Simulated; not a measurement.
# TaSi2N4 bilayer (AB) in a perpendicular field, part 3 of 4

Wanted: the out-of-plane response of the TaSi2N4 bilayer (AB). A positive field points along +c.

Plane-wave DFT, PBE-D3(BJ), built-in PAW (the session's first sound run).

So far. Step 4 (Single point, field 0.1 V/Å): The dipole is 0.0740 e·Å. Step 5 (Atoms held, field -0.1 V/Å): The dipole is -0.0751 e·Å.

**6. Atoms held, field 0.5 V/Å**

Input file input.yaml:

```yaml
crystal:
  lattice:
    - [2.9505042687, 0.0, 0.0]
    - [-1.4752521343, 2.5552116506, 0.0]
    - [0.0, 0.0, 34.9112119457]
  atoms:
    - { symbol: "N", position: [0.0, 0.0, 0.2577968366], spin: 0.01 }
    - { symbol: Si, position: [0.3333333333, 0.6666666667, 0.272233748] }
    - { symbol: "N", position: [0.3333333333, 0.6666666667, 0.3223381985], spin: 0.01 }
    - { symbol: Ta, position: [0.0, 0.0, 0.3583605807], spin: 0.24 }
    - { symbol: "N", position: [0.3333333333, 0.6666666667, 0.3943198145], spin: 0.01 }
    - { symbol: Si, position: [0.3333333333, 0.6666666667, 0.4444520433] }
    - { symbol: "N", position: [0.0, 0.0, 0.4585893573], spin: 0.01 }
    - { symbol: "N", position: [0.3333333333, 0.6666666667, 0.5411744796], spin: -0.01 }
    - { symbol: Si, position: [0.6666666667, 0.3333333333, 0.5556016705] }
    - { symbol: "N", position: [0.6666666667, 0.3333333333, 0.6056198693], spin: -0.01 }
    - { symbol: Ta, position: [0.3333333333, 0.6666666667, 0.6416453101], spin: -0.23 }
    - { symbol: "N", position: [0.6666666667, 0.3333333333, 0.6776527649], spin: -0.01 }
    - { symbol: Si, position: [0.6666666667, 0.3333333333, 0.7277630499] }
    - { symbol: "N", position: [0.3333333333, 0.6666666667, 0.7422031634], spin: -0.01 }
magnetization:
  spin_polarized: true
kpoints:
  mp_grid: { grid: [18, 18, 1] }
  band_path:
    path: [[0, 0, 0], [0.5, 0, 0], [0.33333333, 0.33333333, 0], [0, 0, 0]]
    npoints: 16
hamiltonian:
  xc: pbe
  dispersion: d3bj
scf:
  occupations: { method: fermi_dirac, width: 0.05 }
  convergence: { dr2_threshold: 1.0e-10 }
efield:
  axis: 3
  dipole_correction: true
  ramp_position: 0.9077
  ramp_width: 0.1847
  amplitude: 0.5
output:
  write_potential: true
  write_density: true
  volumetric_format: npy
```

The run is started by

```sh
> dft run input.yaml --threads 4 --pin off --max-ram 12288MiB --backend cpu --events-out ev --progress --plain --runs-dir out
```

Numbers of over 12 decimals in the logs are rounded to 6 here.

What it wrote:

```text
[...]
Crystal: 14 atoms, lattice volume = 263.201 Å³
Basis set: ecut = 420 eV, 5061 PW (Γ)
Bands: 56, of which v1, the nominal top of the filled ones, is band 41 counted from 1 (40 counted from 0)
Symmetry: 6 space group operations
k-points: 37 of 324 (time reversal used)
[...]
Starting moments: Σ|m| = 0.55 μB on 10 of 14 sites
[...]
k-point 1 ↑: bands = [... 37 lower, 2.2141, 2.2683, 2.5127, 4.9412, 5.5175, 7.5373, 7.8604, 7.9883, ... 11 higher]
  k-point 2 ↑: bands = [... 37 lower, 2.0475, 2.2721, 2.5254, 4.8001, 5.3950, 7.4751, 7.8191, 8.0088, ... 11 higher]
  k-point 36 ↓: bands = [... 37 lower, 2.2876, 3.0063, 3.0889, 4.5194, 5.2275, 7.4853, 8.1067, 8.4152, ... 11 higher]
[key lines of the parts left out:]
SCF converged after 31 iterations
Magnetization: -0.0519 μB (40.9741 up, 41.0259 down)
Free energy (F): -25497.041406 eV
Fermi energy:    4.421147 eV
Dipole field:    D = 0.256030 V/Å  (p = 0.372406 e·Å, saw-weighted, corrected)
```

Elapsed: 80 s, on 4 threads of Intel Xeon Platinum 8488C (Sapphire Rapids), shared host; peak memory 1.5 GiB.

The dipole is 0.372 e·Å.

**7. Single point, field -0.3 V/Å**

Edit input.yaml of step 6 so:

```diff
@@ -36,6 +36,8 @@
   dipole_correction: true
-  ramp_position: 0.9077
-  ramp_width: 0.1847
-  amplitude: 0.5
+  ramp_position: 0.9524
+  ramp_width: 0.0952
+  amplitude: -0.3
 output:
+  dos: { projected: true, e_range: [-6, 5] }
+  bader: true
   write_potential: true
@@ -43 +45,2 @@
   volumetric_format: npy
+  elf: true
```

What it wrote:

```text
[...]
Crystal: 14 atoms, lattice volume = 263.201 Å³
Basis set: ecut = 420 eV, 5061 PW (Γ)
Bands: 56, of which v1, the nominal top of the filled ones, is band 41 counted from 1 (40 counted from 0)
Symmetry: 6 space group operations
k-points: 37 of 324 (time reversal used)
[...]
Starting moments: Σ|m| = 0.55 μB on 10 of 14 sites
[...]
6      N     -2.2945     0.0097     0.0142
     7      N     -2.2887     0.0095    -0.0118
     8     Si      3.0725     0.0125    -0.0037
     9      N     -1.8343     0.0022    -0.0692
    10     Ta      2.0945     0.0018    -0.5035
    11      N     -1.8346     0.0022    -0.0693
    12     Si      3.0709     0.0125    -0.0038
    13      N     -2.2958     0.0095    -0.0126
  estimated error of the sums over rays = 7.8e-4 e
[key lines of the parts left out:]
SCF converged after 30 iterations
Magnetization: 0.0814 μB (41.0407 up, 40.9593 down)
Free energy (F): -25496.982173 eV
Fermi energy:    4.423188 eV
Dipole field:    D = -0.154178 V/Å  (p = -0.224258 e·Å, saw-weighted, corrected)
```

It took 1.8 min on 4 threads; peak memory 1.5 GiB; 7.2 min of CPU time.

The dipole is -0.224 e·Å.

**8. Response, atoms held**

This step: plane-wave DFT, PBE-D3(BJ), built-in PAW; response to a field along the normal, atoms held.

The dipoles give the slope, and the difference of two potentials shows where the field is screened.

Numbers from this step:

| Quantity | Value |
| --- | --- |
| equivalent conductor thickness p/(ε₀AE) | 17.90 Å |
| distance between the outer atoms | 16.91 Å |

Table of dipole of the cell by applied field:

| applied field (V/Å) | dipole of the cell (e·Å) |
| --- | --- |
| -0.300 | -0.224 |
| -0.100 | -0.0751 |
| 0.000 | -5.4e-4 |
| 0.100 | 0.0740 |
| 0.500 | 0.372 |

Table of total moment by applied field:

| applied field (V/Å) | total moment (μB) |
| --- | --- |
| -0.300 | 0.0814 |
| -0.100 | 0.0484 |
| 0.000 | 0.0318 |
| 0.100 | 0.0151 |
| 0.500 | -0.0519 |

Local field over the applied field, running mean. From the potentials at -0.1 and 0.1 V/Å; running mean over 2.5 Å. The local field over applied field by z:

| z (Å) | local field over applied field |
| --- | --- |
| 4.5 | 1.000 |
| 5.0 | 0.998 |
| 5.5 | 0.994 |
| 6.0 | 0.982 |
| 6.5 | 0.946 |
| 7.0 | 0.862 |
| 7.5 | 0.719 |
| 8.0 | 0.555 |
| 8.5 | 0.395 |
| 9.0 | 0.279 |
| 9.5 | 0.206 |
| 10.0 | 0.175 |
| 10.5 | 0.156 |
| 11.0 | 0.143 |
| 11.5 | 0.103 |
| 12.0 | 0.0588 |
| 12.5 | 0.0302 |
| 13.0 | 0.0145 |
| 13.5 | -0.00388 |
| 14.0 | -0.0159 |
| 14.5 | -0.0142 |
| 15.0 | -0.0120 |
| 15.5 | -0.0102 |
| 16.0 | -0.0108 |
| 16.5 | -0.0132 |
| 17.0 | -0.0155 |
| 17.5 | -0.0159 |
| 18.0 | -0.0150 |
| 18.5 | -0.0122 |
| 19.0 | -0.0101 |
| 19.5 | -0.0102 |
| 20.0 | -0.0123 |
| 20.5 | -0.0145 |
| 21.0 | -0.0154 |
| 21.5 | 2.9e-5 |
| 22.0 | 0.0167 |
| 22.5 | 0.0345 |
| 23.0 | 0.0649 |
| 23.5 | 0.112 |
| 24.0 | 0.146 |
| 24.5 | 0.158 |
| 25.0 | 0.178 |
| 25.5 | 0.215 |
| 26.0 | 0.297 |
| 26.5 | 0.420 |
| 27.0 | 0.585 |
| 27.5 | 0.748 |
| 28.0 | 0.882 |
| 28.5 | 0.955 |
| 29.0 | 0.985 |
| 29.5 | 0.995 |
| 30.0 | 0.999 |
| 30.5 | 1.000 |

The induced electron density oscillates, so the rows of the table below give means over windows of 0.5 Å about each position, cut where the curve ends. Its maxima inside the range that stand out by 2 % of the span (Å: e/Å³ per V/Å): 8.15: 0.00384, 9.16: 0.00120, 10.47: 0.00139, 11.35: 0.00115, 12.51: 0.00161, 16.73: 1.4e-4, 19.78: 9.2e-5, 22.98: 8.6e-4, 23.86: -3.9e-4, 25.17: 0.00198, 26.04: -3.8e-4. Its minima: 8.87: 3.8e-4, 9.75: -0.00198, 11.06: 3.9e-4, 11.93: -8.6e-4, 13.09: -9.7e-5, 18.18: -1.4e-4, 22.40: -0.00160, 23.57: -0.00114, 24.44: -0.00139, 25.75: -0.00120, 26.77: -0.00384.

Electrons, planar mean, per unit field. Induced electron density against z; means over each step:

| z (Å) | induced electron density (e/Å³ per V/Å) |
| --- | --- |
| 4.5 | 1.8e-6 |
| 5.0 | 6.7e-6 |
| 5.5 | 2.4e-5 |
| 6.0 | 8.1e-5 |
| 6.5 | 2.6e-4 |
| 7.0 | 7.5e-4 |
| 7.5 | 0.00190 |
| 8.0 | 0.00344 |
| 8.5 | 0.00251 |
| 9.0 | 7.8e-4 |
| 9.5 | -8.8e-4 |
| 10.0 | -6.9e-4 |
| 10.5 | 0.00117 |
| 11.0 | 6.4e-4 |
| 11.5 | 5.4e-4 |
| 12.0 | -5.2e-4 |
| 12.5 | 0.00109 |
| 13.0 | 1.2e-4 |
| 13.5 | 2.2e-5 |
| 14.0 | 1.5e-5 |
| 14.5 | -3.1e-5 |
| 15.0 | -8.1e-5 |
| 15.5 | -4.1e-5 |
| 16.0 | 9.6e-6 |
| 16.5 | 1.0e-4 |
| 17.0 | 1.0e-4 |
| 17.5 | -1.8e-5 |
| 18.0 | -1.2e-4 |
| 18.5 | -7.0e-5 |
| 19.0 | -6.6e-6 |
| 19.5 | 6.0e-5 |
| 20.0 | 7.2e-5 |
| 20.5 | 2.0e-5 |
| 21.0 | -1.6e-5 |
| 21.5 | -1.2e-5 |
| 22.0 | -2.8e-4 |
| 22.5 | -9.2e-4 |
| 23.0 | 5.4e-4 |
| 23.5 | -7.3e-4 |
| 24.0 | -6.9e-4 |
| 24.5 | -0.00107 |
| 25.0 | 0.00112 |
| 25.5 | 3.9e-4 |
| 26.0 | -8.4e-4 |
| 26.5 | -0.00297 |
| 27.0 | -0.00322 |
| 27.5 | -0.00164 |
| 28.0 | -6.3e-4 |
| 28.5 | -2.1e-4 |
| 29.0 | -6.7e-5 |
| 29.5 | -1.9e-5 |
| 30.0 | -5.4e-6 |
| 30.5 | -1.8e-6 |

By hand: between -0.1 and 0.1 V/Å the dipole changes by 0.1491 e·Å, a slope of 0.7457 e·Å²/V. A perfect conductor of thickness t has p = ε₀AEt, so t = 180.95 × 0.7457 / 7.539 = 17.90 Å (e/ε₀ = 180.95 V·Å, A in Å²).

The induced dipole is that of a conductor 17.90 Å thick.

**9. Relaxing in the field, field 0.1 V/Å**

This step: plane-wave DFT, PBE-D3(BJ), built-in PAW.

Now the atoms may follow the field. A weak field makes forces of meV/Å to tens of meV/Å, so the force tolerance is set well below the usual one.

Edit input.yaml of step 7 so:

```diff
@@ -23,6 +23,3 @@
 kpoints:
-  mp_grid: { grid: [18, 18, 1] }
-  band_path:
-    path: [[0, 0, 0], [0.5, 0, 0], [0.33333333, 0.33333333, 0], [0, 0, 0]]
-    npoints: 16
+  mp_grid: { grid: [12, 12, 1] }
 hamiltonian:
@@ -36,8 +33,9 @@
   dipole_correction: true
-  ramp_position: 0.9524
-  ramp_width: 0.0952
-  amplitude: -0.3
+  ramp_position: 0.9545
+  ramp_width: 0.0911
+  amplitude: 0.1
+relax:
+  f_tol: 0.001
+  max_steps: 60
 output:
-  dos: { projected: true, e_range: [-6, 5] }
-  bader: true
   write_potential: true
@@ -45,2 +43 @@
   volumetric_format: npy
-  elf: true
```

What it wrote:

```text
[...]
Crystal: 14 atoms, lattice volume = 263.201 Å³
Basis set: ecut = 420 eV, 5061 PW (Γ), exchange–correlation on 40×40×480 points (8 copies of the dense FFT grid, shifted against one another)
Bands: 56, of which v1, the nominal top of the filled ones, is band 41 counted from 1 (40 counted from 0)
Symmetry: 6 space group operations
k-points: 19 of 144 (time reversal used)
[...]
Starting moments: Σ|m| = 0.55 μB on 10 of 14 sites
[...]
SCF iter   1: F=—  HF=-25441.801111 eV  |F-HF|=—  |Δ(HF+E_count)|=         —  Δρ=4.42e-2 (↑4.42e-2 ↓4.41e-2)  dr2=2.76e1  dr2_m=6.17e-3  M=0.013 μB ∫|m|=0.278 μB  β_m=0.58  ethr=3.10e-3  p=0.080 e·Å  D=5.50e-2 V/Å  ΔV_dip=-1.92 eV  dr2_dipole=1.52e-3  V_vac-E_F(+/−)=7.02/5.82 eV  ⟨swp⟩=8.6  Hψ=11376  notcnv=0  defer=22
[...]
SCF iter  33: F=-25496.951889 eV  HF=-25496.951889 eV  |F-HF|=7.28e-11  |Δ(HF+E_count)|=  4.73e-11  Δρ=1.73e-8 (↑1.64e-8 ↓1.73e-8)  dr2=1.84e-12  dr2_m=3.94e-13  M=0.017 μB ∫|m|=1.410 μB  ethr=1.00e-12  p=0.074 e·Å  D=5.09e-2 V/Å  ΔV_dip=-1.78 eV  dr2_dipole=6.91e-13  V_vac-E_F(+/−)=5.95/4.62 eV  ⟨swp⟩=6.0  Hψ=10506  notcnv=0
SCF 1 converged in 33 iterations: F = -25496.951889 eV  dr2 = 1.84e-12
[...]
relax step   1: F+E_penalty+E_count = -25496.95188860 eV  Δ(F+E_penalty+E_count) = +0.000e0 eV  max|allowed force component| = 6.529e-2 eV/Å  Δτ_max = 0.0000 Å  (33 SCF iters, accepted)
[...]
SCF iter  16: F=-25496.951998 eV  HF=-25496.951998 eV  |F-HF|=1.56e-10  |Δ(HF+E_count)|=  5.46e-11  Δρ=2.23e-8 (↑2.23e-8 ↓1.92e-8)  dr2=4.01e-12  dr2_m=1.23e-13  M=0.016 μB ∫|m|=1.410 μB  ethr=1.00e-12  p=0.076 e·Å  D=5.20e-2 V/Å  ΔV_dip=-1.82 eV  dr2_dipole=2.81e-13  V_vac-E_F(+/−)=5.93/4.64 eV  ⟨swp⟩=6.5  Hψ=11449  notcnv=0
SCF 2 converged in 16 iterations: F = -25496.951998 eV  dr2 = 4.01e-12
relax step   2: F+E_penalty+E_count = -25496.95199769 eV  Δ(F+E_penalty+E_count) = -1.091e-4 eV  max|allowed force component| = 3.322e-2 eV/Å  Δτ_max = 0.0021 Å  (16 SCF iters, accepted)
SCF iter   1: F=—  HF=-25496.951915 eV  |F-HF|=—  |Δ(HF+E_count)|=         —  Δρ=4.84e-5 (↑4.84e-5 ↓4.69e-5)  dr2=4.65e-5  dr2_m=1.20e-7  M=0.016 μB ∫|m|=1.410 μB  β_m=1.00  ethr=1.30e-6  p=0.076 e·Å  D=5.20e-2 V/Å  ΔV_dip=-1.82 eV  dr2_dipole=3.59e-5  V_vac-E_F(+/−)=5.93/4.64 eV  ⟨swp⟩=2.3  Hψ=3759  notcnv=0  defer=324
[...]
SCF iter  15: F=-25496.952024 eV  HF=-25496.952024 eV  |F-HF|=9.82e-11  |Δ(HF+E_count)|=  6.18e-11  Δρ=2.72e-8 (↑2.72e-8 ↓2.32e-8)  dr2=1.17e-11  dr2_m=3.80e-13  M=0.017 μB ∫|m|=1.410 μB  ethr=1.00e-12  p=0.077 e·Å  D=5.28e-2 V/Å  ΔV_dip=-1.84 eV  dr2_dipole=4.93e-12  V_vac-E_F(+/−)=5.92/4.65 eV  ⟨swp⟩=6.5  Hψ=11520  notcnv=0
SCF 3 converged in 15 iterations: F = -25496.952024 eV  dr2 = 1.17e-11
relax step   3: F+E_penalty+E_count = -25496.95202450 eV  Δ(F+E_penalty+E_count) = -2.681e-5 eV  max|allowed force component| = 6.431e-3 eV/Å  Δτ_max = 0.0014 Å  (15 SCF iters, accepted)
SCF iter   1: F=—  HF=-25496.951920 eV  |F-HF|=—  |Δ(HF+E_count)|=         —  Δρ=2.74e-5 (↑2.74e-5 ↓2.66e-5)  dr2=5.54e-6  dr2_m=4.32e-8  M=0.017 μB ∫|m|=1.410 μB  β_m=1.00  ethr=1.80e-7  p=0.077 e·Å  D=5.28e-2 V/Å  ΔV_dip=-1.84 eV  dr2_dipole=6.95e-8  V_vac-E_F(+/−)=5.92/4.65 eV  ⟨swp⟩=2.1  Hψ=3962  notcnv=0  defer=324
[...]
SCF iter  13: F=-25496.952027 eV  HF=-25496.952027 eV  |F-HF|=4.37e-11  |Δ(HF+E_count)|=  1.46e-11  Δρ=1.97e-8 (↑1.97e-8 ↓1.89e-8)  dr2=4.82e-11  dr2_m=8.78e-14  M=0.016 μB ∫|m|=1.410 μB  ethr=1.00e-12  p=0.077 e·Å  D=5.28e-2 V/Å  ΔV_dip=-1.84 eV  dr2_dipole=2.19e-11  V_vac-E_F(+/−)=5.92/4.65 eV  ⟨swp⟩=6.0  Hψ=11174  notcnv=0
SCF 4 converged in 13 iterations: F = -25496.952027 eV  dr2 = 4.82e-11
relax step   4: F+E_penalty+E_count = -25496.95202652 eV  Δ(F+E_penalty+E_count) = -2.021e-6 eV  max|allowed force component| = 4.918e-4 eV/Å  Δτ_max = 0.0005 Å  (13 SCF iters, accepted)
[...]
the band table was solved once a step of the walk had ended and its energy, with any forces and stress, was formed, with the checks that follow a solve (14840 applications of the Hamiltonian). They found nothing against the state; the energy, forces and stress were not computed again (output.eigenvalues in the input reference)
[...]
SCF converged after 13 iterations
Stability not checked: this state was not tested for a lower state beside it, because the mixer in use, unlike msr1, does not test its closes by its own steps (another_mixer; see scf.mixing.algorithm and scf.lower_state_search)
Magnetization: 0.0165 μB (41.0082 up, 40.9918 down)
Absolute magnetization: 1.4109 μB (∫|ρ↑−ρ↓|, with the PAW one-centre terms)
[...]
Per-site moments (μB) at R_I (Å): [(0.00750998, 0.733093), (0.00272602, 0.721017), (0.011061, 0.721017), (0.237324, 0.872861), (0.011908, 0.721905), (0.00274895, 0.721905), (0.00786549, 0.731605), (-0.00659141, 0.732742), (-0.00265273, 0.720273), (-0.010694, 0.720273), (-0.232040, 0.873127), (-0.011618, 0.722096), (-0.0027073, 0.722096), (-0.00769749, 0.732515)]
Free energy (F): -25496.952027 eV
[...]
Internal energy: -25496.917386 eV  (E = F + TS)
E sigma→0 (E₀):  -25496.934707 eV
Entropy (-TS):   -0.034640 eV (-2.474 meV/atom)
Fermi energy:    4.421590 eV
Dipole field:    D = 0.052774 V/Å  (p = 0.076762 e·Å, saw-weighted, corrected)
Work function:   not extracted (applied field tilts the vacuum); planar V_es + V_field profile in the machine report
[...]
--- Forces (eV/Å), atoms counted from 1 ---
  atom   1  N     -0.00000000    -0.00000000     0.00026665
  atom   2  Si     0.00000000     0.00000000    -0.00012827
  atom   3  N     -0.00000000     0.00000000     0.00000248
  atom   4  Ta    -0.00000000    -0.00000000    -0.00026647
  atom   5  N     -0.00000000     0.00000000     0.00006953
  atom   6  Si     0.00000000     0.00000000    -0.00015094
  atom   7  N     -0.00000000    -0.00000000     0.00027742
  atom   8  N     -0.00000000    -0.00000000     0.00005229
  atom   9  Si     0.00000000     0.00000000    -0.00049154
  atom  10  N     -0.00000000    -0.00000000     0.00017509
  atom  11  Ta    -0.00000000    -0.00000000    -0.00013056
  atom  12  N     -0.00000000    -0.00000000     0.00007669
  atom  13  Si     0.00000000     0.00000000    -0.00002547
  atom  14  N     -0.00000000    -0.00000000     0.00027655
  max |Σ_I F_I| component: 3.45e-6 eV/Å
--- Band table (eV; the first three rows and the last of 38) ---
  k-point 0 ↑: bands = [... 37 lower, 2.2712, 2.2712, 2.4665, 4.9654, 5.4972, 8.0070, 8.0481, 8.0481, ... 11 higher]
  k-point 1 ↑: bands = [... 37 lower, 2.1379, 2.2846, 2.5190, 4.8943, 5.4543, 7.6159, 7.8363, 8.0754, ... 11 higher]
  k-point 2 ↑: bands = [... 37 lower, 1.8326, 2.2064, 2.4605, 4.4791, 5.0885, 7.5939, 7.8324, 8.1816, ... 11 higher]
  k-point 18 ↓: bands = [... 37 lower, 2.2680, 3.0215, 3.0587, 4.5558, 5.2344, 7.5242, 8.1053, 8.4206, ... 11 higher]
--- Relaxed structure (4 steps of the walk, 4 accepted, 0 SCFs on fresh bases) ---
  F+E_penalty+E_count = -25496.95202652 eV   max|allowed force component| = 4.918e-4 eV/Å
  atoms:
    - { symbol: N, position: [-3.9650822307464316e-17, 1.9825411154136036e-17, 0.257733] }
    - { symbol: Si, position: [0.333333, 0.666667, 0.272243] }
    - { symbol: N, position: [0.333333, 0.666667, 0.322310] }
    - { symbol: Ta, position: [-3.965082230746431e-17, 1.9825411154136045e-17, 0.358356] }
    - { symbol: N, position: [0.333333, 0.666667, 0.394312] }
    - { symbol: Si, position: [0.333333, 0.666667, 0.444442] }
    - { symbol: N, position: [-3.9650822307464316e-17, 1.9825411154136036e-17, 0.458585] }
    - { symbol: N, position: [0.333333, 0.666667, 0.541201] }
    - { symbol: Si, position: [0.666667, 0.333333, 0.555625] }
    - { symbol: N, position: [0.666667, 0.333333, 0.605641] }
    - { symbol: Ta, position: [0.333333, 0.666667, 0.641672] }
    - { symbol: N, position: [0.666667, 0.333333, 0.677659] }
    - { symbol: Si, position: [0.666667, 0.333333, 0.727802] }
    - { symbol: N, position: [0.333333, 0.666667, 0.742170] }
```

Run time: 68 s. Hardware: 4 threads; peak memory 1 GiB.

No atom moved by 0.005 Å in the relaxation.

This step gave:

* energy at zero smearing: -25496.9347 eV
* total moment: 0.01648 μB
* dipole along the normal: 0.07676 e·Å

The relaxation took 4 steps and lowered the energy by 1.4e-4 eV; the largest force on the free atoms ends at 4.9e-4 eV/Å.

The dipole is 0.0768 e·Å.

**10. Field on, atoms free, field -0.1 V/Å**

The opposite sign, again from the field-free geometry; the difference of the two cancels what relaxes without a field.

Edit input.yaml of step 9 so:

```diff
@@ -35,3 +35,3 @@
   ramp_width: 0.0911
-  amplitude: 0.1
+  amplitude: -0.1
 relax:
```

What it wrote:

```text
[...]
Crystal: 14 atoms, lattice volume = 263.201 Å³
Basis set: ecut = 420 eV, 5061 PW (Γ), exchange–correlation on 40×40×480 points (8 copies of the dense FFT grid, shifted against one another)
Bands: 56, of which v1, the nominal top of the filled ones, is band 41 counted from 1 (40 counted from 0)
Symmetry: 6 space group operations
[...]
- { symbol: N, position: [0.333333, 0.666667, 0.541167] }
    - { symbol: Si, position: [0.666667, 0.333333, 0.555600] }
    - { symbol: N, position: [0.666667, 0.333333, 0.605616] }
    - { symbol: Ta, position: [0.333333, 0.666667, 0.641640] }
    - { symbol: N, position: [0.666667, 0.333333, 0.677671] }
    - { symbol: Si, position: [0.666667, 0.333333, 0.727744] }
    - { symbol: N, position: [0.333333, 0.666667, 0.742257] }
[key lines of the parts left out:]
SCF converged after 13 iterations
Magnetization: 0.0541 μB (41.0270 up, 40.9730 down)
Free energy (F): -25496.952143 eV
Fermi energy:    4.420768 eV
Dipole field:    D = -0.053582 V/Å  (p = -0.077937 e·Å, saw-weighted, corrected)
```

It took 73 s on 4 threads; peak memory 1 GiB; 4.7 min of CPU time.

No atom moved by 0.005 Å in the relaxation.

Numbers from this step:

| Quantity | Value |
| --- | --- |
| energy at zero smearing | -25496.9348 eV |
| total moment | 0.05407 μB |
| dipole along the normal | -0.07794 e·Å |

The relaxation took 4 steps and lowered the energy by 1.4e-4 eV; the largest force on the free atoms ends at 3.0e-4 eV/Å.

The dipole is -0.0779 e·Å.

(Part 3 of 4 ends here.)

[Logs are printed without paths, hosts, clocks, repeated set-up lines and the standing remarks that a program may print on its own settings, such as how far it seeks lower states.]

[Hosts, paths, dates, database ids (printed as entryN), source tags and the programs' standing remarks are cut or masked in the printed files.]

[Maps of the electrostatic potential energy from the program leave out the sawtooth potential of an applied field or a dipole correction, so their vacuum need not be flat; planar profiles and work functions include it.]
